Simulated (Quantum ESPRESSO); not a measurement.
# Carriers in CsH (invented, h-BN type), part 5 of 6

Aim: where do the bands of CsH (invented, h-BN type) have their extrema, how heavy are electrons and holes, and what Seebeck coefficient follows?

Quantum ESPRESSO 7.5; DFT LDA, scalar-relativistic, plane waves, PseudoDojo stringent norm-conserving pseudopotentials.

So far, gap on the ground-state mesh (eV): step 2 (a first look on a coarse mesh) 2.50; step 3 (relaxing the structure) 2.56. The relaxed cell has a = 5.092, c = 6.077 Å (conventional setting).

### 7. Search between mesh points

An extremum need not lie on a mesh point. Small steps around each candidate give slope and curvature, and a Newton step moves towards the true extremum.

Input file bands.in:

```
&control
  verbosity = 'high'
   calculation = 'bands'
   prefix = 'x'
   outdir = './tmp'
   pseudo_dir = './pseudo'
/
&system
  nbnd = 20
   ibrav = 0
   nat = 4
   ntyp = 2
   ecutwfc = 74.0
   occupations = 'fixed'
/
&electrons
  diago_full_acc = .true.
  diago_thr_init = 1.0d-9
   conv_thr = 1.0d-12
   mixing_beta = 0.7
   electron_maxstep = 100
/
ATOMIC_SPECIES
 Cs    132.9055  Cs.upf
 H       1.0080  H.upf
CELL_PARAMETERS angstrom
     5.091746540    0.000000000    0.000000000
    -2.545873270    4.409581853    0.000000000
     0.000000000    0.000000000    6.076500607
ATOMIC_POSITIONS crystal
 Cs     0.333333333   0.666666667   0.250000000
 Cs     0.666666667   0.333333333   0.750000000
 H      0.666666667   0.333333333   0.250000000
 H      0.333333333   0.666666667   0.750000000
K_POINTS crystal
 19
   0.000000000  0.333333333  0.400000000 1
   0.032075015  0.317295826  0.400000000 1
   0.000000000  0.361111111  0.400000000 1
   0.000000000  0.333333333  0.438278388 1
   0.022680461  0.341634958  0.400000000 1
   0.022680461  0.302351248  0.400000000 1
   0.022680461  0.321993103  0.427066907 1
   0.022680461  0.321993103  0.372933093 1
   0.000000000  0.352975188  0.427066907 1
   0.000000000  0.352975188  0.372933093 1
  -0.032075015  0.349370841  0.400000000 1
   0.000000000  0.305555556  0.400000000 1
   0.000000000  0.333333333  0.361721612 1
  -0.022680461  0.325031709  0.400000000 1
  -0.022680461  0.364315419  0.400000000 1
  -0.022680461  0.344673564  0.372933093 1
  -0.022680461  0.344673564  0.427066907 1
   0.000000000  0.313691478  0.372933093 1
   0.000000000  0.313691478  0.427066907 1
```

Started as:

```bash
$ OMP_NUM_THREADS=1 mpirun -n 4 pw.x -nk 4 -in bands.in > bands.out
```

Output:

```text
[banner, memory and clock lines left out]
Program PWSCF v.7.5

     Atomic positions and unit cell read from directory:
     ./tmp/x.save/

     Message from routine setup:
     using ibrav=0 with symmetry is DISCOURAGED, use correct ibrav instead

     G-vector sticks info

     bravais-lattice index     =            0
     lattice parameter (alat)  =       9.6220  a.u.
     unit-cell volume          =     920.6919 (a.u.)^3
     number of atoms/cell      =            4
     number of atomic types    =            2
     number of electrons       =        20.00
     number of Kohn-Sham states=           20
     kinetic-energy cutoff     =      74.0000  Ry
     charge density cutoff     =     296.0000  Ry
     Exchange-correlation= SLA  PW   NOGX NOGC
                           (   1   4   0   0   0   0   0)

     celldm(1)=   9.622006  celldm(2)=   0.000000  celldm(3)=   0.000000
     celldm(4)=   0.000000  celldm(5)=   0.000000  celldm(6)=   0.000000

     crystal axes: (cart. coord. in units of alat)
               a(1) = (   1.000000   0.000000   0.000000 )
               a(2) = (  -0.500000   0.866025   0.000000 )
               a(3) = (   0.000000   0.000000   1.193402 )

     reciprocal axes: (cart. coord. in units 2 pi/alat)
               b(1) = (  1.000000  0.577350 -0.000000 )
               b(2) = (  0.000000  1.154701  0.000000 )
               b(3) = (  0.000000 -0.000000  0.837941 )

     PseudoPot. # 1 for Cs read from file:
     ./pseudo/Cs.upf
     Pseudo is Norm-conserving + core correction, Zval =  9.0
     Using radial grid of 2328 points,  8 beta functions with:
                l(1) =   0
                l(2) =   0
                l(3) =   1
                l(4) =   1
                l(5) =   2
                l(6) =   2
                l(7) =   3
                l(8) =   3

     PseudoPot. # 2 for H  read from file:
     ./pseudo/H.upf
     Pseudo is Norm-conserving, Zval =  1.0
     Using radial grid of 1180 points,  3 beta functions with:
                l(1) =   0
                l(2) =   0
                l(3) =   1

     atomic species   valence    mass     pseudopotential
     Cs                9.00   132.90550     Cs( 1.00)
     H                 1.00     1.00800     H ( 1.00)

     24 Sym. Ops., with inversion, found (12 have fractional translation)

   Cartesian axes

     site n.     atom                  positions (alat units)
         1        Cs     tau(   1) = (  -0.0000000   0.5773503   0.2983505  )
         2        Cs     tau(   2) = (   0.5000000   0.2886751   0.8950515  )
         3        H      tau(   3) = (   0.5000000   0.2886751   0.2983505  )
         4        H      tau(   4) = (  -0.0000000   0.5773503   0.8950515  )

   Crystallographic axes

     site n.     atom                  positions (cryst. coord.)
         1        Cs     tau(   1) = (  0.3333333  0.6666667  0.2500000  )
         2        Cs     tau(   2) = (  0.6666667  0.3333333  0.7500000  )
         3        H      tau(   3) = (  0.6666667  0.3333333  0.2500000  )
         4        H      tau(   4) = (  0.3333333  0.6666667  0.7500000  )

     number of k points=    19
                       cart. coord. in units 2pi/alat
        k(    1) = (   0.0000000   0.3849002   0.3351762), wk =   0.1052632
        k(    2) = (   0.0320750   0.3849002   0.3351762), wk =   0.1052632
        k(    3) = (   0.0000000   0.4169752   0.3351762), wk =   0.1052632
        k(    4) = (   0.0000000   0.3849002   0.3672513), wk =   0.1052632
        k(    5) = (   0.0226805   0.4075806   0.3351762), wk =   0.1052632
        k(    6) = (   0.0226805   0.3622197   0.3351762), wk =   0.1052632
        [...]

                       cryst. coord.
        k(    1) = (   0.0000000   0.3333333   0.4000000), wk =   0.1052632
        k(    2) = (   0.0320750   0.3172958   0.4000000), wk =   0.1052632
        k(    3) = (   0.0000000   0.3611111   0.4000000), wk =   0.1052632
        k(    4) = (   0.0000000   0.3333333   0.4382784), wk =   0.1052632
        k(    5) = (   0.0226805   0.3416350   0.4000000), wk =   0.1052632
        k(    6) = (   0.0226805   0.3023512   0.4000000), wk =   0.1052632
        [...]

     Dense  grid:    79089 G-vectors     FFT dimensions: (  54,  54,  64)

     Dynamical RAM for                 wfc:       3.02 MB

     Dynamical RAM for     wfc (w. buffer):       3.02 MB

     Dynamical RAM for           str. fact:       2.41 MB

     Dynamical RAM for           local pot:       0.00 MB

     Dynamical RAM for          nlocal pot:      11.18 MB

     Dynamical RAM for                qrad:       6.63 MB

     Dynamical RAM for          rho,v,vnew:       7.89 MB

     Dynamical RAM for           G-vectors:       5.13 MB

     Dynamical RAM for          h,s,v(r/c):       0.07 MB

     Dynamical RAM for          <psi|beta>:       0.02 MB

     Dynamical RAM for                 psi:       6.04 MB

     Dynamical RAM for                hpsi:       6.04 MB

     Dynamical RAM for      wfcinit/wfcrot:       6.05 MB

     The potential is recalculated from file :
     ./tmp/x.save/charge-density

     Starting wfcs are   12 randomized atomic wfcs +    8 random wfcs

     Band Structure Calculation
     Davidson diagonalization with overlap

     Computing kpt #:     1  of     5 on this pool

     Computing kpt #:     2  of     5 on this pool

     Computing kpt #:     3  of     5 on this pool

     Computing kpt #:     4  of     5 on this pool

     Computing kpt #:     5  of     5 on this pool

     ethr =  1.00E-09,  avg # of iterations = 85.7

     End of band structure calculation

          k = 0.0000 0.3849 0.3352 (  9903 PWs)   bands (ev):

   -18.4844 -18.4551  -5.7845  -5.6785  -5.2982  -5.1607  -5.0572  -4.9169
     2.3817   2.4496   5.2980   5.5274   7.3736   7.5386   7.8317   7.8413
     9.5188   9.5335  10.2075  10.5029

          k = 0.0321 0.3849 0.3352 (  9896 PWs)   bands (ev):

   -18.4842 -18.4552  -5.7845  -5.6794  -5.3008  -5.1628  -5.0549  -4.9157
     2.3853   2.4528   5.2988   5.5285   7.3597   7.5083   7.8415   7.8670
     9.5031   9.5685  10.2036  10.4678

          k = 0.0000 0.4170 0.3352 (  9897 PWs)   bands (ev):

   -18.4819 -18.4556  -5.8042  -5.7059  -5.3039  -5.1633  -5.0444  -4.9122
     2.4268   2.4854   5.3010   5.5170   7.4483   7.4980   7.7945   7.9567
     9.5676   9.6037  10.1650  10.4469

          k = 0.0000 0.3849 0.3673 (  9900 PWs)   bands (ev):

   -18.4788 -18.4606  -5.7761  -5.7100  -5.2727  -5.1870  -5.0211  -4.9336
     2.4349   2.4777   5.3100   5.4479   7.4408   7.5341   7.7234   7.7252
     9.6499   9.7203  10.1048  10.3421

     [... levels at further points cut ...]
          k = 0.0000 0.3622 0.3579 (  9909 PWs)   bands (ev):

   -18.4820 -18.4590  -5.7624  -5.6799  -5.2761  -5.1769  -5.0409  -4.9338
     2.3858   2.4413   5.3126   5.4820   7.3569   7.5680   7.6696   7.7902
     9.5259   9.6589  10.0847  10.4447

     XML data file, pseudopotentials, collected wavefunctions
```

Wall time 20 s (4 MPI ranks of Arm Neoverse V2, shared host); peak memory 0.09 GiB.

### 8. Search between mesh points

Input file bands.in:

```
&control
  verbosity = 'high'
   calculation = 'bands'
   prefix = 'x'
   outdir = './tmp'
   pseudo_dir = './pseudo'
/
&system
  nbnd = 20
   ibrav = 0
   nat = 4
   ntyp = 2
   ecutwfc = 74.0
   occupations = 'fixed'
/
&electrons
  diago_full_acc = .true.
  diago_thr_init = 1.0d-9
   conv_thr = 1.0d-12
   mixing_beta = 0.7
   electron_maxstep = 100
/
ATOMIC_SPECIES
 Cs    132.9055  Cs.upf
 H       1.0080  H.upf
CELL_PARAMETERS angstrom
     5.091746540    0.000000000    0.000000000
    -2.545873270    4.409581853    0.000000000
     0.000000000    0.000000000    6.076500607
ATOMIC_POSITIONS crystal
 Cs     0.333333333   0.666666667   0.250000000
 Cs     0.666666667   0.333333333   0.750000000
 H      0.666666667   0.333333333   0.250000000
 H      0.333333333   0.666666667   0.750000000
K_POINTS crystal
 19
   0.000000000  0.338362729  0.369122635 1
   0.010691672  0.333016894  0.369122635 1
   0.000000000  0.347621989  0.369122635 1
   0.000000000  0.338362729  0.381882098 1
   0.007560154  0.341129938  0.369122635 1
   0.007560154  0.328035368  0.369122635 1
   0.007560154  0.334582653  0.378144938 1
   0.007560154  0.334582653  0.360100333 1
   0.000000000  0.344910014  0.378144938 1
   0.000000000  0.344910014  0.360100333 1
  -0.010691672  0.343708565  0.369122635 1
   0.000000000  0.329103470  0.369122635 1
   0.000000000  0.338362729  0.356363173 1
  -0.007560154  0.335595521  0.369122635 1
  -0.007560154  0.348690091  0.369122635 1
  -0.007560154  0.342142806  0.360100333 1
  -0.007560154  0.342142806  0.378144938 1
   0.000000000  0.331815444  0.360100333 1
   0.000000000  0.331815444  0.378144938 1
```

Output:

```text
[banner, memory and clock lines left out]
Program PWSCF v.7.5

     Atomic positions and unit cell read from directory:
     ./tmp/x.save/

     Message from routine setup:
     using ibrav=0 with symmetry is DISCOURAGED, use correct ibrav instead

     G-vector sticks info

     bravais-lattice index     =            0
     lattice parameter (alat)  =       9.6220  a.u.
     unit-cell volume          =     920.6919 (a.u.)^3
     number of atoms/cell      =            4
     number of atomic types    =            2
     number of electrons       =        20.00
[...]
9.3934   9.4476  10.2282  10.5493

          k = 0.0000 0.4014 0.3093 (  9892 PWs)   bands (ev):

[...]
9.4125   9.4693  10.2115  10.5716

          k = 0.0000 0.3907 0.3200 (  9901 PWs)   bands (ev):

[...]
9.4544   9.4794  10.2254  10.5318

     [... levels at further points cut ...]
          k = 0.0000 0.3831 0.3169 (  9893 PWs)   bands (ev):

   -18.4876 -18.4521  -5.7856  -5.6568  -5.3118  -5.1459  -5.0801  -4.9102
     2.3423   2.4245   5.2955   5.5812   7.3359   7.5550   7.8883   7.9200
     9.4281   9.4463  10.2347  10.5143

     XML data file, pseudopotentials, collected wavefunctions
```

The job ended after 20 s (4 MPI ranks; peak memory 0.09 GiB; 78 s of CPU time).

(Continued in part 6 of 6.)

[Launcher and loader lines and one remark on files are left out of these logs.]

[Logs are printed without paths, hosts, clocks, repeated set-up lines and the standing remarks that a program may print on its own settings, such as how far it seeks lower states.]

[Hosts, paths, dates, database ids (printed as entryN), source tags and the programs' standing remarks are cut or masked in the printed files.]
